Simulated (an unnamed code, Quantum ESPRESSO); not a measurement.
# MnPt (P4/mmm): electron–phonon coupling with Quantum ESPRESSO, part 4 of 6

Each step names its level of theory.

So far, highest frequency, solved or plainly interpolated (cm⁻¹): step 4 (phonons and couplings with ph.x: cold smearing of 0.2 eV) 270. The relaxed cell has a = 2.852, c = 3.525 Å (conventional setting).

## Step 6: Second program, linear response: cold smearing of 0.2 eV

Level of this step: DFT PBEsol, scalar-relativistic, plane waves, GBRV ultrasoft pseudopotentials (Quantum ESPRESSO).

ph.x gives each mode's frequency and linewidth; λ of a mode follows from Gaussian double-delta sums over the k mesh, here at four widths.

ph.in reads:

```
phonons and couplings
&inputph
   prefix = 'x'
   outdir = './tmp'
   tr2_ph = 1.0d-15
   fildyn = 'x.dyn'
   fildvscf = 'dvscf'
   ldisp = .true.
   nq1 = 2
   nq2 = 2
   nq3 = 2
   electron_phonon = 'simple'
   el_ph_ngauss = 0
   el_ph_sigma = 0.00734986
   el_ph_nsigma = 4
   alpha_mix(1) = 0.5
   amass(1) = 54.938
   amass(2) = 195.084
/
```

Started as:

```console
$ OMP_NUM_THREADS=1 mpirun -n 4 ph.x -nk 4 -in ph.in > ph.x.log
```

Output:

```text
[banner, memory and clock lines left out]
Program PHONON v.7.5

     ./tmp/x.save/

     IMPORTANT: XC functional enforced from input :
     Exchange-correlation= PBESOL
                           (   1   4  10   8   0   0   0)
     Any further DFT definition will be discarded
     Please, verify this is what you really want

     G-vector sticks info

     Check: negative core charge=   -0.000022

     negative rho (up, down):  9.036E-02 8.608E-02
     Reading collected, re-writing distributed wavefunctions in ./tmp/

     Dynamical matrices for ( 2, 2, 2)  uniform grid of q-points
     (   6 q-points):
       N         xq(1)         xq(2)         xq(3)
       1   0.000000000   0.000000000   0.000000000
       2   0.000000000   0.000000000  -0.404619080
       3   0.000000000  -0.500000000   0.000000000
       4   0.000000000  -0.500000000  -0.404619080
       5  -0.500000000  -0.500000000   0.000000000
       6  -0.500000000  -0.500000000  -0.404619080

     Number and degeneracy of irreps per q-point
       N         xq(1)         xq(2)         xq(3)   N irreps
       1   0.000000000   0.000000000   0.000000000       4
        1   1   2   2
       2   0.000000000   0.000000000  -0.404619080       4
        1   2   1   2
       3   0.000000000  -0.500000000   0.000000000       6
     No degeneracy
       4   0.000000000  -0.500000000  -0.404619080       6
     No degeneracy
       5  -0.500000000  -0.500000000   0.000000000       4
        1   1   2   2
       6  -0.500000000  -0.500000000  -0.404619080       4
        1   2   1   2

     Saving dvscf to file. Distribute only q points, not irreducible representations.

     Calculation of q =    0.0000000   0.0000000   0.0000000

     phonons and couplings

     bravais-lattice index     =            6
     lattice parameter (alat)  =       5.3902  a.u.
     unit-cell volume          =     193.5307 (a.u.)^3
     number of atoms/cell      =            2
     number of atomic types    =            2
     kinetic-energy cut-off    =      30.0000  Ry
     charge density cut-off    =     240.0000  Ry
     convergence threshold     =      1.0E-15
     beta                      =       0.5000
     number of iterations used =            4
     Exchange-correlation= PBESOL
                           (   1   4  10   8   0   0   0)

     celldm(1)=    5.39025  celldm(2)=    0.00000  celldm(3)=    1.23573
     celldm(4)=    0.00000  celldm(5)=    0.00000  celldm(6)=    0.00000

     crystal axes: (cart. coord. in units of alat)
               a(1) = (  1.0000  0.0000  0.0000 )
               a(2) = (  0.0000  1.0000  0.0000 )
               a(3) = (  0.0000  0.0000  1.2357 )

     reciprocal axes: (cart. coord. in units 2 pi/alat)
               b(1) = (  1.0000  0.0000  0.0000 )
               b(2) = (  0.0000  1.0000  0.0000 )
               b(3) = (  0.0000  0.0000  0.8092 )

     Atoms inside the unit cell:

     Cartesian axes

     site n.  atom      mass           positions (alat units)
        1  Mn     54.9380   tau(    1) = (    0.00000    0.00000    0.00000  )
        2  Pt    195.0840   tau(    2) = (    0.50000    0.50000    0.61787  )

     Computing dynamical matrix for
                    q = (   0.0000000   0.0000000   0.0000000 )

     17 Sym.Ops. (with q -> -q+G )

     G cutoff =  176.6319  (  12153 G-vectors)     FFT grid: ( 27, 27, 36)
     G cutoff =   88.3159  (   4283 G-vectors)  smooth grid: ( 20, 20, 24)

     number of k points=   120  Marzari-Vanderbilt smearing, width (Ry)=  0.0147

     PseudoPot. # 1 for Mn read from file:
     ./pseudo/Mn.upf
     Pseudo is Ultrasoft + core correction, Zval = 15.0
     Using radial grid of  859 points,  6 beta functions with:
                l(1) =   0
                l(2) =   0
                l(3) =   1
                l(4) =   1
                l(5) =   2
                l(6) =   2
     Q(r) pseudized with  8 coefficients,  rinner =    0.950   0.950   0.950
                                                       0.950   0.950

     PseudoPot. # 2 for Pt read from file:
     ./pseudo/Pt.upf
     Pseudo is Ultrasoft + core correction, Zval = 16.0
     Using radial grid of  985 points,  6 beta functions with:
                l(1) =   0
                l(2) =   0
                l(3) =   1
                l(4) =   1
                l(5) =   2
                l(6) =   2
     Q(r) pseudized with  8 coefficients,  rinner =    1.300   1.300   1.300
                                                       1.300   1.300

     Mode symmetry, D_4h(4/mmm) point group:

     Atomic displacements:
     There are    4 irreducible representations

     Representation     1      1 modes -  To be done

     Representation     2      1 modes -  To be done

     Representation     3      2 modes -  To be done

     Representation     4      2 modes -  To be done

     Alpha used in Ewald sum =   2.3000

     negative rho (up, down):  9.036E-02 8.608E-02

     Representation #   1 mode #   1

     Self-consistent Calculation

     Pert. #  1: Fermi energy shift (Ry) =     0.0000E+00     0.0000E+00

      thresh= 1.000E-02 alpha_mix =  0.500 |ddv_scf|^2 =  1.436E-04

     Pert. #  1: Fermi energy shift (Ry) =     0.0000E+00     0.0000E+00

      thresh= 1.199E-03 alpha_mix =  0.500 |ddv_scf|^2 =  7.378E-06

     Pert. #  1: Fermi energy shift (Ry) =     0.0000E+00     0.0000E+00

      thresh= 2.716E-04 alpha_mix =  0.500 |ddv_scf|^2 =  2.706E-07

     Pert. #  1: Fermi energy shift (Ry) =     0.0000E+00     0.0000E+00

      thresh= 5.202E-05 alpha_mix =  0.500 |ddv_scf|^2 =  5.008E-09

     Pert. #  1: Fermi energy shift (Ry) =     0.0000E+00     0.0000E+00

      thresh= 7.077E-06 alpha_mix =  0.500 |ddv_scf|^2 =  5.084E-11

     Pert. #  1: Fermi energy shift (Ry) =     0.0000E+00     0.0000E+00

      thresh= 7.130E-07 alpha_mix =  0.500 |ddv_scf|^2 =  3.576E-12

     Pert. #  1: Fermi energy shift (Ry) =     0.0000E+00     0.0000E+00

      thresh= 1.891E-07 alpha_mix =  0.500 |ddv_scf|^2 =  1.864E-13

     Pert. #  1: Fermi energy shift (Ry) =     0.0000E+00     0.0000E+00

      thresh= 4.318E-08 alpha_mix =  0.500 |ddv_scf|^2 =  5.387E-15

     Pert. #  1: Fermi energy shift (Ry) =     0.0000E+00     0.0000E+00

      thresh= 7.340E-09 alpha_mix =  0.500 |ddv_scf|^2 =  2.598E-16

     End of self-consistent calculation

     Convergence has been achieved

     Representation #   2 mode #   2

     Self-consistent Calculation

     Pert. #  1: Fermi energy shift (Ry) =     0.0000E+00     0.0000E+00

      thresh= 1.000E-02 alpha_mix =  0.500 |ddv_scf|^2 =  1.230E-04

     Pert. #  1: Fermi energy shift (Ry) =     0.0000E+00     0.0000E+00

[...]
Q(r) pseudized with  8 coefficients,  rinner =    1.300   1.300   1.300
                                                       1.300   1.300

     atomic species   valence    mass     pseudopotential
     Mn               15.00    54.93800     Mn( 1.00)
     Pt               16.00   195.08400     Pt( 1.00)

     Starting magnetic structure
     atomic species   magnetization
     Mn              0.269
     Pt              0.028

     16 Sym. Ops., with inversion, found

   Cartesian axes

     site n.     atom                  positions (alat units)
         1        Mn     tau(   1) = (   0.0000000   0.0000000   0.0000000  )
         2        Pt     tau(   2) = (   0.5000000   0.5000000   0.6178651  )

     number of k points=   120  Marzari-Vanderbilt smearing, width (Ry)=  0.0147

     Number of k-points >= 100: set verbosity='high' to print them.

     Dense  grid:    12153 G-vectors     FFT dimensions: (  27,  27,  36)

     Smooth grid:     4283 G-vectors     FFT dimensions: (  20,  20,  24)

     Check: negative core charge=   -0.000022

     The potential is recalculated from file :
     ./tmp/_ph0/x.q_6/x.save/charge-density

     negative rho (up, down):  9.036E-02 8.608E-02
     Starting wfcs are   25 atomic +    1 random wfcs

     Band Structure Calculation
     Davidson diagonalization with overlap

     ethr =  3.23E-11,  avg # of iterations = 15.6

     End of band structure calculation

     Number of k-points >= 100: set verbosity='high' to print the bands.

     the Fermi energy is    19.3815 ev

     Writing config to output data dir ./tmp/_ph0/x.q_6/x.save/ :
     XML data file

     phonons and couplings

     bravais-lattice index     =            6
     lattice parameter (alat)  =       5.3902  a.u.
     unit-cell volume          =     193.5307 (a.u.)^3
     number of atoms/cell      =            2
     number of atomic types    =            2
     kinetic-energy cut-off    =      30.0000  Ry
     charge density cut-off    =     240.0000  Ry
     convergence threshold     =      1.0E-15
     beta                      =       0.5000
     number of iterations used =            4
     Exchange-correlation= PBESOL
                           (   1   4  10   8   0   0   0)

     celldm(1)=    5.39025  celldm(2)=    0.00000  celldm(3)=    1.23573
     celldm(4)=    0.00000  celldm(5)=    0.00000  celldm(6)=    0.00000

     crystal axes: (cart. coord. in units of alat)
               a(1) = (  1.0000  0.0000  0.0000 )
               a(2) = (  0.0000  1.0000  0.0000 )
               a(3) = (  0.0000  0.0000  1.2357 )

     reciprocal axes: (cart. coord. in units 2 pi/alat)
               b(1) = (  1.0000  0.0000  0.0000 )
               b(2) = (  0.0000  1.0000  0.0000 )
               b(3) = (  0.0000  0.0000  0.8092 )

     Atoms inside the unit cell:

     Cartesian axes

     site n.  atom      mass           positions (alat units)
        1  Mn     54.9380   tau(    1) = (    0.00000    0.00000    0.00000  )
        2  Pt    195.0840   tau(    2) = (    0.50000    0.50000    0.61787  )

     Computing dynamical matrix for
                    q = (  -0.5000000  -0.5000000  -0.4046191 )

     17 Sym.Ops. (with q -> -q+G )

     G cutoff =  176.6319  (  12153 G-vectors)     FFT grid: ( 27, 27, 36)
     G cutoff =   88.3159  (   4283 G-vectors)  smooth grid: ( 20, 20, 24)

     number of k points=   240  Marzari-Vanderbilt smearing, width (Ry)=  0.0147

     PseudoPot. # 1 for Mn read from file:
     ./pseudo/Mn.upf
     Pseudo is Ultrasoft + core correction, Zval = 15.0
     Using radial grid of  859 points,  6 beta functions with:
[...]
l(5) =   2
                l(6) =   2
     Q(r) pseudized with  8 coefficients,  rinner =    0.950   0.950   0.950
                                                       0.950   0.950

     PseudoPot. # 2 for Pt read from file:
     ./pseudo/Pt.upf
     Pseudo is Ultrasoft + core correction, Zval = 16.0
     Using radial grid of  985 points,  6 beta functions with:
                l(1) =   0
                l(2) =   0
                l(3) =   1
                l(4) =   1
                l(5) =   2
                l(6) =   2
     Q(r) pseudized with  8 coefficients,  rinner =    1.300   1.300   1.300
                                                       1.300   1.300

     Mode symmetry, D_4h(4/mmm) point group:

     Atomic displacements:
     There are    4 irreducible representations

     Representation     1      1 modes -  To be done

     Representation     2      2 modes -  To be done

     Representation     3      1 modes -  To be done

     Representation     4      2 modes -  To be done

     Alpha used in Ewald sum =   2.3000

     negative rho (up, down):  9.036E-02 8.608E-02

     Representation #   1 mode #   1

     Self-consistent Calculation

[...]
End of self-consistent calculation

     Convergence has been achieved

     Representation #   2 modes #   2   3

     Self-consistent Calculation

[...]
End of self-consistent calculation

     Convergence has been achieved

     Representation #   3 mode #   4

     Self-consistent Calculation

[...]
End of self-consistent calculation

     Convergence has been achieved

     Representation #   4 modes #   5   6

     Self-consistent Calculation

      thresh= 1.000E-02 alpha_mix =  0.500 |ddv_scf|^2 =  4.142E-05

      thresh= 6.436E-04 alpha_mix =  0.500 |ddv_scf|^2 =  4.818E-07

      thresh= 6.941E-05 alpha_mix =  0.500 |ddv_scf|^2 =  3.330E-08

      thresh= 1.825E-05 alpha_mix =  0.500 |ddv_scf|^2 =  6.006E-10

      thresh= 2.451E-06 alpha_mix =  0.500 |ddv_scf|^2 =  5.152E-12

      thresh= 2.270E-07 alpha_mix =  0.500 |ddv_scf|^2 =  5.602E-13

      thresh= 7.485E-08 alpha_mix =  0.500 |ddv_scf|^2 =  2.436E-14

      thresh= 1.561E-08 alpha_mix =  0.500 |ddv_scf|^2 =  3.702E-16

     End of self-consistent calculation

     Convergence has been achieved

     Number of q in the star =    1
     List of q in the star:
          1  -0.500000000  -0.500000000  -0.404619080

     Diagonalizing the dynamical matrix

     q = (   -0.500000000  -0.500000000  -0.404619080 )

 **************************************************************************
     freq (    1) =       3.118214 [THz] =     104.012437 [cm-1]
     freq (    2) =       4.668405 [THz] =     155.721213 [cm-1]
     freq (    3) =       4.668405 [THz] =     155.721213 [cm-1]
     freq (    4) =       5.894486 [THz] =     196.618895 [cm-1]
     freq (    5) =       7.444706 [THz] =     248.328650 [cm-1]
     freq (    6) =       7.444706 [THz] =     248.328650 [cm-1]
 **************************************************************************

     Mode symmetry, D_4h(4/mmm) point group:

     freq (   1-   1) =        104.0  [cm-1]   --> B_2g X_3  M_3
     freq (   2-   3) =        155.7  [cm-1]   --> E_g  X_5  M_5
     freq (   4-   4) =        196.6  [cm-1]   --> A_2u X_4' M_4'
     freq (   5-   6) =        248.3  [cm-1]   --> E_u  X_5' M_5'

     Gaussian Broadening:   0.007 Ry, ngauss=   0
     DOS =  8.510162 states/spin/Ry/Unit Cell at Ef= 19.392803 eV
     double delta at Ef =350.153546
[...]
Gaussian Broadening:   0.015 Ry, ngauss=   0
     DOS =  8.613070 states/spin/Ry/Unit Cell at Ef= 19.392012 eV
     double delta at Ef =178.555657
[...]
Gaussian Broadening:   0.022 Ry, ngauss=   0
     DOS =  8.808696 states/spin/Ry/Unit Cell at Ef= 19.400585 eV
     double delta at Ef =182.309304
[...]
lambda(    5)=  0.0269   gamma=   12.53 GHz
     lambda(    6)=  0.0269   gamma=   12.53 GHz

     Gaussian Broadening:   0.029 Ry, ngauss=   0
     DOS =  9.152788 states/spin/Ry/Unit Cell at Ef= 19.411225 eV
     double delta at Ef =193.529120
     lambda(    1)=  0.0804   gamma=    6.83 GHz
     lambda(    2)=  0.0117   gamma=    2.24 GHz
     lambda(    3)=  0.0117   gamma=    2.24 GHz
     lambda(    4)=  0.0433   gamma=   13.14 GHz
     lambda(    5)=  0.0266   gamma=   12.88 GHz
     lambda(    6)=  0.0266   gamma=   12.88 GHz
```

Hardware: 4 MPI ranks of Arm Neoverse V2, shared host.

This step gave:

| Item | Value |
| --- | --- |
| highest frequency, solved or plainly interpolated | 269.7 cm⁻¹ |
| omega log against width | 8.931, 7.333, 7.357, 7.371 meV, at widths 0.1 to 0.4 eV |

As ph.x prints them, no sum rule imposed; at the zone centre the sum is no linewidth. Double-delta sums:

```tsv
q1	q2	q3	star	mode	omega (meV)	lambda_q, sigma 0.1 eV	lambda_q, sigma 0.2 eV	lambda_q, sigma 0.3 eV	lambda_q, sigma 0.4 eV	half width at sigma 0.2 (meV)
0	0	0	1	1	-0.6963	0	0	0	0	0
0	0	0	1	2	0.3223	0	0	0	0	0
0	0	0	1	3	0.3223	0	0	0	0	0
0	0	0	1	4	22.41	9.00e-4	0.0057	0.0071	0.0119	0.005707
0	0	0	1	5	22.41	9.00e-4	0.0057	0.0071	0.0119	0.005707
0	0	0	1	6	28.5	0.0024	0.009	0.0095	0.0098	0.01452
0	0	0.5	1	1	9.788	0.0123	0.046	0.0509	0.0574	0.008768
0	0	0.5	1	2	9.788	0.0123	0.046	0.0509	0.0574	0.008768
0	0	0.5	1	3	13.24	0.0979	0.0446	0.046	0.0511	0.01551
0	0	0.5	1	4	21.43	0.0028	0.0133	0.0188	0.0211	0.0122
0	0	0.5	1	5	21.43	0.0028	0.0133	0.0188	0.0211	0.0122
0	0	0.5	1	6	32.79	0.013	0.0118	0.0217	0.0274	0.02514
0	0.5	0	2	1	12.04	0.0077	0.0657	0.0799	0.074	0.01894
0	0.5	0	2	2	12.78	0.0496	0.1385	0.1242	0.101	0.04504
0	0.5	0	2	3	19.34	0.1101	0.0753	0.0458	0.0313	0.05596
0	0.5	0	2	4	19.89	0.0056	0.0101	0.0286	0.0379	0.00794
0	0.5	0	2	5	26.43	0.0161	0.0135	0.013	0.0133	0.01873
0	0.5	0	2	6	33.43	0.1167	0.1745	0.1301	0.0934	0.388
0	0.5	0.5	2	1	4.544	0.6739	1.545	1.466	1.38	0.06344
0	0.5	0.5	2	2	11.46	0.0158	0.071	0.1006	0.1023	0.01857
0	0.5	0.5	2	3	11.71	0.0403	0.0263	0.0212	0.024	0.007196
0	0.5	0.5	2	4	19.01	0.0202	0.0133	0.0115	0.0148	0.009512
0	0.5	0.5	2	5	28.62	0.0031	0.0079	0.0123	0.0168	0.01294
0	0.5	0.5	2	6	32.28	0.0046	0.0104	0.0127	0.015	0.02155
0.5	0.5	0	1	1	12.67	8.00e-4	0.0261	0.0508	0.0681	0.008354
0.5	0.5	0	1	2	17.43	0.0235	0.0273	0.0217	0.0191	0.0165
0.5	0.5	0	1	3	17.43	0.0235	0.0273	0.0217	0.0191	0.0165
0.5	0.5	0	1	4	23.15	9.00e-4	0.0051	0.0099	0.018	0.005459
0.5	0.5	0	1	5	31.65	0.0152	0.0137	0.0122	0.0119	0.02725
0.5	0.5	0	1	6	31.65	0.0152	0.0137	0.0122	0.0119	0.02725
0.5	0.5	0.5	1	1	12.9	0.1069	0.0606	0.0736	0.0804	0.02006
0.5	0.5	0.5	1	2	19.31	0.0126	0.0048	0.0074	0.0117	0.003598
0.5	0.5	0.5	1	3	19.31	0.0126	0.0048	0.0074	0.0117	0.003598
0.5	0.5	0.5	1	4	24.38	0.0135	0.038	0.041	0.0433	0.04491
0.5	0.5	0.5	1	5	30.79	0.0256	0.0238	0.0269	0.0266	0.04487
0.5	0.5	0.5	1	6	30.79	0.0256	0.0238	0.0269	0.0266	0.04487
```

Mean over the q mesh without its centre; few wavevectors enter, so none of the widths can be taken as converged. Coupling constant λ, lambda against Gaussian width:

```tsv
Gaussian width (eV)	coupling constant λ, lambda
0.100	0.363
0.200	0.678
0.300	0.659
0.400	0.627
```

λ runs from 0.363 at 0.1 eV to 0.627 at 0.4 eV.

(Continued in part 5 of 6.)

[Logs are printed without paths, hosts, clocks, repeated set-up lines and the standing remarks that a program may print on its own settings, such as how far it seeks lower states.]

[Hosts, paths, dates, database ids (printed as entryN), source tags and the programs' standing remarks are cut or masked in the printed files.]
